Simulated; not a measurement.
# Simulated STM of Ni(110)-(2x1)-Li, hollow site, part 4 of 4

What would an STM show on Ni(110)-(2x1)-Li, hollow site at several biases?

Plane-wave DFT, PBE, built-in PAW (the session's first sound run).

So far, work function, upper face (eV): step 2 (relaxation, PBE) 2.78; step 3 (band densities for the images, PBE) 2.79; step 4 (another functional: hamiltonian.xc = "lda") 2.98; step 5 (another functional: hamiltonian.xc = "rpbe") 2.70.

## 6. Varying the input

This step: plane-wave DFT, PBE, built-in PAW; Tersoff-Hamann images.

A run with a changed input: it repeats the earlier run that gave the images with kpoints.mp_grid.grid from [18, 12, 1] to [4, 3, 1]; its output block differs too.

The input, input.yaml:

```yaml
crystal:
  lattice:
    - [3.52, 0.0, 0.0]
    - [0.0, 4.9780317396, 0.0]
    - [0.0, 0.0, 23.3773229887]
  atoms:
    - { symbol: Ni, position: [0.0, 0.0, 0.3636002293], spin: 0.7 }
    - { symbol: Ni, position: [0.0, 0.5, 0.3636002293], spin: 0.7 }
    - { symbol: Ni, position: [0.5, 0.25, 0.41683592], spin: 0.7 }
    - { symbol: Ni, position: [0.5, 0.75, 0.41683592], spin: 0.7 }
    - { symbol: Ni, position: [0.0, -8.71839e-05, 0.4681167147], spin: 0.7 }
    - { symbol: Ni, position: [0.0, 0.5000871839, 0.4681167147], spin: 0.7 }
    - { symbol: Ni, position: [0.5, 0.25, 0.5248639271], spin: 0.7 }
    - { symbol: Ni, position: [0.5, 0.75, 0.5250419655], spin: 0.7 }
    - { symbol: Ni, position: [0.0, -0.0014659469, 0.5720348239], spin: 0.7 }
    - { symbol: Ni, position: [0.0, 0.5014659469, 0.5720348239], spin: 0.7 }
    - { symbol: Li, position: [0.5, 0.25, 0.6345630428] }
magnetization:
  spin_polarized: true
kpoints:
  mp_grid: { grid: [4, 3, 1] }
hamiltonian:
  xc: pbe
scf:
  occupations: { method: fermi_dirac, width: 0.05 }
  convergence: { dr2_threshold: 1.0e-09 }
  n_extra_bands: 23
efield:
  axis: 3
  dipole_correction: true
  ramp_position: 0.97
  ramp_width: 0.06
output:
  band_densities: [{ e_range: [-0.7, 0] }, { e_range: [0, 0.7] }]
  write_potential: true
  write_density: true
  volumetric_format: npy
```

On the command line:

```console
$ dft run input.yaml --threads 4 --pin off --max-ram 12288MiB --backend cpu --events-out ev --progress --plain --runs-dir out
```

Numbers of over 12 decimals in the logs are rounded to 6 here.

Log:

```text
[...]
Crystal: 11 atoms, lattice volume = 409.633 Å³
Basis set: ecut = 420 eV, 8029 PW (Γ)
Bands: 115, of which v1, the nominal top of the filled ones, is band 92 counted from 1 (91 counted from 0)
Symmetry: 4 space group operations
k-points: 6 of 12
[...]
Starting moments: Σ|m| = 7 μB on 10 of 11 sites
[...]
SCF iter   1: F=—  HF=-58588.663480 eV  |F-HF|=—  |Δ(HF+E_count)|=         —  Δρ=3.27e-2 (↑2.32e-2 ↓3.27e-2)  dr2=1.29e1  dr2_m=2.28e0  M=8.622 μB ∫|m|=8.976 μB  β_m=1.00  ethr=3.10e-3  p=0.000 e·Å  D=4.10e-7 V/Å  ΔV_dip=-0.00 eV  dr2_dipole=2.94e-1  V_vac-E_F(+/−)=7.13/7.13 eV  ⟨swp⟩=11.0  Hψ=7338  notcnv=0  defer=40
[...]
SCF iter  18: F=-58597.951592 eV  HF=-58597.951592 eV  |F-HF|=4.15e-10  |Δ(HF+E_count)|=  1.16e-10  Δρ=2.20e-7 (↑1.09e-7 ↓2.20e-7)  dr2=3.88e-10  dr2_m=2.09e-11  M=6.271 μB ∫|m|=7.396 μB  ethr=1.00e-12  p=0.166 e·Å  D=7.33e-2 V/Å  ΔV_dip=-1.71 eV  dr2_dipole=2.25e-11  V_vac-E_F(+/−)=2.76/4.47 eV  ⟨swp⟩=27.3  Hψ=6422  notcnv=0
SCF 1 converged in 18 iterations: F = -58597.951592 eV  dr2 = 3.88e-10
[...]
SCF converged after 18 iterations
Magnetization: 6.2714 μB (94.6357 up, 88.3643 down)
Absolute magnetization: 7.4032 μB (∫|ρ↑−ρ↓|, with the PAW one-centre terms)
[...]
Per-site moments (μB) at R_I (Å): [(0.790859, 1.007868), (0.790859, 1.007868), (0.679711, 1.017515), (0.662951, 1.017334), (0.694802, 1.002101), (0.694802, 1.002101), (0.583678, 1.000313), (0.630915, 0.996436), (0.613760, 0.996436), (0.613760, 0.996436), (-0.021218, 1.057845)]
Free energy (F): -58597.951592 eV
[...]
Internal energy: -58597.807093 eV  (E = F + TS)
E sigma→0 (E₀):  -58597.879343 eV
Entropy (-TS):   -0.144500 eV (-13.136 meV/atom)
Fermi energy:    2.398394 eV
Dipole field:    D = 0.073328 V/Å  (p = 0.165999 e·Å, saw-weighted, corrected)
Work function:   Φ+ = 2.7558 eV   Φ− = 4.4701 eV
[...]
--- Band table (eV; the first three rows and the last of 12) ---
  k-point 0 ↑: bands = [... 88 lower, 1.7519, 1.7785, 1.8576, 1.8888, 1.8990, 1.9288, 3.0503, 3.5163, ... 19 higher]
  k-point 1 ↑: bands = [... 88 lower, 1.6713, 1.7005, 1.7181, 1.8187, 1.8379, 1.8896, 1.8936, 1.9133, ... 19 higher]
  k-point 2 ↑: bands = [... 88 lower, 1.7032, 1.8185, 1.8511, 1.8798, 1.8897, 1.9085, 3.1233, 3.3043, ... 19 higher]
  k-point 5 ↓: bands = [... 88 lower, 2.2378, 2.4132, 2.5454, 2.5582, 2.5640, 2.9560, 3.1921, 3.2502, ... 19 higher]
--- Band densities, each state counted as filled ---
  window                                       electrons  max residual (eV)  cut levels
  e_range: [-0.7, 0]                5.666667 + 10.833333             2.9e-6           0
  e_range: [0, 0.7]                  1.416667 + 7.000000             2.4e-4           0
```

It took 32 s on 4 threads of Intel Xeon Platinum 8488C (Sapphire Rapids), shared host; peak memory 1.5 GiB.

```
                                                   quantity  this run  earlier run  difference
                             work function, upper face (eV)     2.756        2.791      -0.035
                             work function, lower face (eV)     4.470        4.509      -0.039
                              dipole along the normal (e·Å)    0.1660       0.1663     -3.4e-4
                                          total moment (μB)     6.271        6.563       -0.29
                             decay constant at -0.7 V (Å⁻¹)    0.9073       0.9138     -0.0064
               corrugation at -0.7 V, setpoint from 3 Å (Å)    0.3467       0.3198       0.027
corrugation at -0.7 V, setpoint from 3 Å, polarised tip (Å)    0.3468       0.3156       0.031
                             decay constant at +0.7 V (Å⁻¹)    0.7522       0.8218      -0.070
               corrugation at +0.7 V, setpoint from 3 Å (Å)    0.4087       0.4462      -0.038
```

What moves beyond 0.01 in its unit (for the dipole 0.5 % and 5e-5 e·Å, for corrugations under 0.1 Å a tenth of their size): total moment (-0.292 μB), decay constant at +0.7 V (-0.0696 Å⁻¹), work function, lower face (-0.0387 eV), corrugation at +0.7 V, setpoint from 3 Å (-0.0375 Å) and work function, upper face (-0.0353 eV), among others.

The change shows in the results, which are not taken further.

## 7. The same run with other settings: scf.lower_state_search = "standard"

Another changed input: it repeats the earlier run that gave the images with scf.lower_state_search to standard; its output block differs too.

Changes to input.yaml since step 6:

```diff
@@ -20,3 +20,3 @@
 kpoints:
-  mp_grid: { grid: [4, 3, 1] }
+  mp_grid: { grid: [18, 12, 1] }
 hamiltonian:
@@ -27,2 +27,3 @@
   n_extra_bands: 23
+  lower_state_search: standard
 efield:
```

Log:

```text
[...]
Crystal: 11 atoms, lattice volume = 409.633 Å³
Basis set: ecut = 420 eV, 8029 PW (Γ)
Bands: 115, of which v1, the nominal top of the filled ones, is band 92 counted from 1 (91 counted from 0)
Symmetry: 4 space group operations
k-points: 70 of 216
[...]
Starting moments: Σ|m| = 7 μB on 10 of 11 sites
[...]
SCF iter   1: F=—  HF=-58588.593637 eV  |F-HF|=—  |Δ(HF+E_count)|=         —  Δρ=3.14e-2 (↑2.18e-2 ↓3.14e-2)  dr2=1.30e1  dr2_m=1.99e0  M=8.356 μB ∫|m|=8.776 μB  β_m=1.00  ethr=3.10e-3  p=0.000 e·Å  D=4.10e-7 V/Å  ΔV_dip=-0.00 eV  dr2_dipole=2.92e-1  V_vac-E_F(+/−)=7.12/7.12 eV  ⟨swp⟩=9.9  Hψ=82100  notcnv=0  defer=850
[...]
SCF iter  19: F=-58597.929727 eV  HF=-58597.929727 eV  |F-HF|=2.33e-10  |Δ(HF+E_count)|=  2.26e-10  Δρ=2.19e-7 (↑8.16e-8 ↓2.19e-7)  dr2=2.71e-10  dr2_m=2.66e-11  M=6.563 μB ∫|m|=7.603 μB  ethr=1.00e-12  p=0.166 e·Å  D=7.35e-2 V/Å  ΔV_dip=-1.72 eV  dr2_dipole=8.46e-13  V_vac-E_F(+/−)=2.79/4.51 eV  ⟨swp⟩=14.5  Hψ=69535  notcnv=0
SCF 1 converged in 19 iterations: F = -58597.929727 eV  dr2 = 2.71e-10
[...]
Sites of the close were not turned: the run had no memory for it, had gone over its memory maximum by then, or a device had refused or failed the run a call (following: followed; scf.lower_state_search in the input reference).
SCF converged after 19 iterations
Magnetization: 6.5635 μB (94.7817 up, 88.2183 down)
Absolute magnetization: 7.6096 μB (∫|ρ↑−ρ↓|, with the PAW one-centre terms)
[...]
Per-site moments (μB) at R_I (Å): [(0.813287, 1.007868), (0.813287, 1.007868), (0.698731, 1.017515), (0.691658, 1.017334), (0.711051, 1.002101), (0.711051, 1.002101), (0.615404, 1.000313), (0.656232, 0.996436), (0.643345, 0.996436), (0.643345, 0.996436), (-0.018575, 1.057845)]
Free energy (F): -58597.929727 eV
[...]
Internal energy: -58597.786448 eV  (E = F + TS)
E sigma→0 (E₀):  -58597.858088 eV
Entropy (-TS):   -0.143279 eV (-13.025 meV/atom)
Fermi energy:    2.366787 eV
Dipole field:    D = 0.073477 V/Å  (p = 0.166335 e·Å, saw-weighted, corrected)
Work function:   Φ+ = 2.7911 eV   Φ− = 4.5088 eV
[...]
--- Band table (eV; the first three rows and the last of 140) ---
  k-point 0 ↑: bands = [... 88 lower, 1.7044, 1.7374, 1.8155, 1.8278, 1.8676, 1.8939, 3.0259, 3.4439, ... 19 higher]
  k-point 1 ↑: bands = [... 88 lower, 1.7050, 1.7248, 1.8004, 1.8112, 1.8615, 1.8693, 2.8452, 3.0539, ... 19 higher]
  k-point 2 ↑: bands = [... 88 lower, 1.6962, 1.7226, 1.7467, 1.8016, 1.8214, 1.8703, 2.3357, 2.4966, ... 19 higher]
  k-point 69 ↓: bands = [... 88 lower, 2.1619, 2.4708, 2.4966, 2.6463, 2.7539, 2.8394, 2.9025, 3.5301, ... 19 higher]
--- Band densities, each state counted as filled ---
  window                                       electrons  max residual (eV)  cut levels
  e_range: [-0.7, 0]                5.462963 + 11.175926             3.8e-6           0
  e_range: [0, 0.7]                  1.166667 + 6.861111             4.1e-4           0
```

It took 4.6 min on 4 threads; peak memory 6.1 GiB; 18 min of CPU time.

Numbers from this step:

```
energy at zero smearing        : -58597.8581 eV
total moment                   : 6.563 μB
work function, upper face      : 2.791 eV
work function, lower face      : 4.509 eV
dipole along the normal        : 0.1663 e·Å
decay constant at -0.7 V       : 0.9138 Å⁻¹
decay constant at +0.7 V       : 0.8218 Å⁻¹
step between the vacuum levels : -1.718 eV
```

Tip height over the top atom over a1 and a2. Constant current at the density 1.223e-04 e/Å^3, sample bias -0.7 V.

Ten even steps from '_' (2.82 Å) to '@' (3.14 Å):
```
++++++++======----------------------======++++++
------------::::::::..........::::::::----------
::::::::::::......______________......::::::::::
::::::........______________________........::::
::::::........______________________........::::
::::::::::::......______________......::::::::::
------------::::::::..........::::::::----------
++++++++======----------------------======++++++
**********++++++++==============++++++++********
############********++++++++++********##########
%%%%%%%%%%%%########**********########%%%%%%%%%%
@@@@@@@@@@%%%%%%##################%%%%%%@@@@@@@@
@@@@@@@@@@@@%%%%%%%%##########%%%%%%%%@@@@@@@@@@
@@@@@@@@@@@@%%%%%%%%##########%%%%%%%%@@@@@@@@@@
@@@@@@@@@@%%%%%%##################%%%%%%@@@@@@@@
%%%%%%%%%%%%########**********########%%%%%%%%%%
############********++++++++++********##########
**********++++++++==============++++++++********
```
Columns: a1 from 0 to 0.958; rows upwards: a2 from 0 to 0.944.

Tip height over the top atom over a1 and a2. Constant current at the density 1.051e-04 e/Å^3, sample bias -0.7 V, tip polarisation 0.4 along the up spin.

Values in Å, 12 rows by 16 columns, each cell a mean:
```
2.97 2.97 2.96 2.95 2.94 2.93 2.92 2.91 2.91 2.91 2.92 2.93 2.95 2.96 2.97 2.97
2.92 2.92 2.91 2.90 2.89 2.88 2.87 2.86 2.86 2.86 2.87 2.88 2.89 2.90 2.91 2.92
2.89 2.89 2.88 2.87 2.86 2.85 2.83 2.83 2.83 2.83 2.84 2.85 2.86 2.87 2.88 2.89
2.90 2.90 2.89 2.88 2.87 2.86 2.85 2.84 2.84 2.84 2.85 2.86 2.88 2.89 2.90 2.90
2.96 2.96 2.95 2.94 2.93 2.91 2.90 2.90 2.89 2.90 2.91 2.92 2.93 2.94 2.95 2.96
3.02 3.01 3.01 3.00 2.98 2.97 2.96 2.95 2.95 2.95 2.96 2.97 2.99 3.00 3.01 3.01
3.08 3.08 3.07 3.06 3.05 3.04 3.02 3.02 3.01 3.02 3.03 3.04 3.05 3.06 3.07 3.08
3.12 3.11 3.11 3.10 3.08 3.07 3.06 3.05 3.05 3.05 3.06 3.07 3.09 3.10 3.11 3.12
3.14 3.13 3.12 3.12 3.10 3.09 3.08 3.07 3.07 3.07 3.08 3.09 3.11 3.12 3.13 3.13
3.13 3.13 3.12 3.11 3.09 3.08 3.07 3.06 3.06 3.06 3.07 3.08 3.10 3.11 3.12 3.13
3.09 3.09 3.08 3.07 3.06 3.05 3.03 3.03 3.02 3.03 3.04 3.05 3.06 3.07 3.08 3.09
3.04 3.04 3.03 3.02 3.01 3.00 2.99 2.98 2.98 2.98 2.99 3.00 3.02 3.03 3.04 3.04
```
Columns: a1 from 0 to 0.958; rows upwards: a2 from 0 to 0.944.

Tip height over the top atom over a1 and a2. Constant current at the density 1.436e-04 e/Å^3, sample bias +0.7 V.

Ten even steps from '_' (2.74 Å) to '@' (3.18 Å):
```
++++++==========------------------==========++++
------------::::::::::......::::::::::----------
::::::::::........______________........::::::::
............__________________________..........
............__________________________..........
::::::::::........______________........::::::::
------------::::::::::......::::::::::----------
++++++==========------------------==========++++
************++++++++==========++++++++**********
##############**********************############
%%%%%%%%%%%%%%######################%%%%%%%%%%%%
@@@@@@@@@@@@%%%%%%%%##########%%%%%%%%@@@@@@@@@@
@@@@@@@@@@@@@@%%%%%%%%%%%%%%%%%%%%%%@@@@@@@@@@@@
@@@@@@@@@@@@@@%%%%%%%%%%%%%%%%%%%%%%@@@@@@@@@@@@
@@@@@@@@@@@@%%%%%%%%##########%%%%%%%%@@@@@@@@@@
%%%%%%%%%%%%%%######################%%%%%%%%%%%%
##############**********************############
************++++++++==========++++++++**********
```
Columns: a1 from 0 to 0.958; rows upwards: a2 from 0 to 0.944.

Tip height over the top atom over a1 and a2. Constant current at the density 1.383e-04 e/Å^3, sample bias +0.7 V, tip polarisation 0.4 along the up spin.

Ten even steps from '_' (2.76 Å) to '@' (3.18 Å):
```
++++++==========------------------==========++++
------------::::::::..........::::::::----------
::::::::::........______________........::::::::
............__________________________..........
............__________________________..........
::::::::::........______________........::::::::
------------::::::::..........::::::::----------
++++++==========------------------==========++++
**********++++++++==============++++++++********
############**********++++++**********##########
%%%%%%%%%%%%##########******##########%%%%%%%%%%
@@@@@@@@@@%%%%%%%%##############%%%%%%%%@@@@@@@@
@@@@@@@@@@@@@@%%%%%%%%######%%%%%%%%@@@@@@@@@@@@
@@@@@@@@@@@@@@%%%%%%%%######%%%%%%%%@@@@@@@@@@@@
@@@@@@@@@@%%%%%%%%##############%%%%%%%%@@@@@@@@
%%%%%%%%%%%%##########******##########%%%%%%%%%%
############**********++++++**********##########
**********++++++++==============++++++++********
```
Columns: a1 from 0 to 0.958; rows upwards: a2 from 0 to 0.944.

```
                                                   quantity  this run  earlier run  difference
                             work function, upper face (eV)     2.791        2.791    -3.4e-13
                             work function, lower face (eV)     4.509        4.509     1.3e-12
                              dipole along the normal (e·Å)    0.1663       0.1663     1.7e-13
                                          total moment (μB)     6.563        6.563    -1.7e-13
                             decay constant at -0.7 V (Å⁻¹)    0.9138       0.9138     5.0e-12
               corrugation at -0.7 V, setpoint from 3 Å (Å)    0.3198       0.3198    -1.6e-14
corrugation at -0.7 V, setpoint from 3 Å, polarised tip (Å)    0.3156       0.3156    -5.2e-14
                             decay constant at +0.7 V (Å⁻¹)    0.8218       0.8218     -1.0e-7
               corrugation at +0.7 V, setpoint from 3 Å (Å)    0.4462       0.4462      8.2e-7
```

Nothing in the table moves by 0.01 in its unit (for the dipole 0.5 % and 5e-5 e·Å).

## 8. Results

| Property | Result |
| --- | --- |
| work function | 2.79 eV |
| filled states, sample bias -0.2 V, setpoint the mean density at 3 Å | corrugation 0.30 Å, highest 1.2 Å off the nearest upper atom (Ni) |
| filled states, sample bias -0.2 V, setpoint the mean density at 4.5 Å | corrugation 0.14 Å, highest 1.2 Å off the nearest upper atom (Ni) |
| filled states, sample bias -0.7 V, setpoint the mean density at 3 Å | corrugation 0.32 Å, highest 1.2 Å off the nearest upper atom (Ni) |
| filled states, sample bias -0.7 V, setpoint the mean density at 4.5 Å | corrugation 0.15 Å, highest 1.2 Å off the nearest upper atom (Ni) |
| filled states, sample bias -1.5 V, setpoint the mean density at 3 Å | corrugation 0.31 Å, highest 1.2 Å off the nearest upper atom (Ni) |
| filled states, sample bias -1.5 V, setpoint the mean density at 4.5 Å | corrugation 0.14 Å, highest 1.2 Å off the nearest upper atom (Ni) |
| empty states, sample bias +0.2 V, setpoint the mean density at 3 Å | corrugation 0.46 Å, highest 1.2 Å off the nearest upper atom (Ni) |
| empty states, sample bias +0.2 V, setpoint the mean density at 4.5 Å | corrugation 0.24 Å, highest 1.2 Å off the nearest upper atom (Ni) |
| empty states, sample bias +0.7 V, setpoint the mean density at 3 Å | corrugation 0.45 Å, highest 1.2 Å off the nearest upper atom (Ni) |
| empty states, sample bias +0.7 V, setpoint the mean density at 4.5 Å | corrugation 0.23 Å, highest 1.2 Å off the nearest upper atom (Ni) |
| empty states, sample bias +1.5 V, setpoint the mean density at 3 Å | corrugation 0.52 Å, highest 1.2 Å off the nearest upper atom (Ni) |
| empty states, sample bias +1.5 V, setpoint the mean density at 4.5 Å | corrugation 0.22 Å, highest 1.2 Å off the nearest upper atom (Ni) |

**Reading.** The bright spots lie over a site between the upper atoms in the filled states and over a site between the upper atoms in the empty states, with corrugations from 0.14 to 0.52 Å. Between 3 and 5 Å the density falls as exp(−2κz) with κ from 0.69 to 0.95 Å⁻¹, so the current drops by a factor of 3.9 to 6.6 per ångström. A spin-polarised tip changes the corrugation; over all biases run the largest change is from 0.23 to 0.20 Å. The Tersoff-Hamann model takes an s-wave tip and leaves out forces between tip and sample. The in-plane cell was held at the value typed in, not relaxed. The magnetic order is the one reached from the typed start; other orders were not compared.

[Logs are printed without paths, hosts, clocks, repeated set-up lines and the standing remarks that a program may print on its own settings, such as how far it seeks lower states.]

[Hosts, paths, dates, database ids (printed as entryN), source tags and the programs' standing remarks are cut or masked in the printed files.]
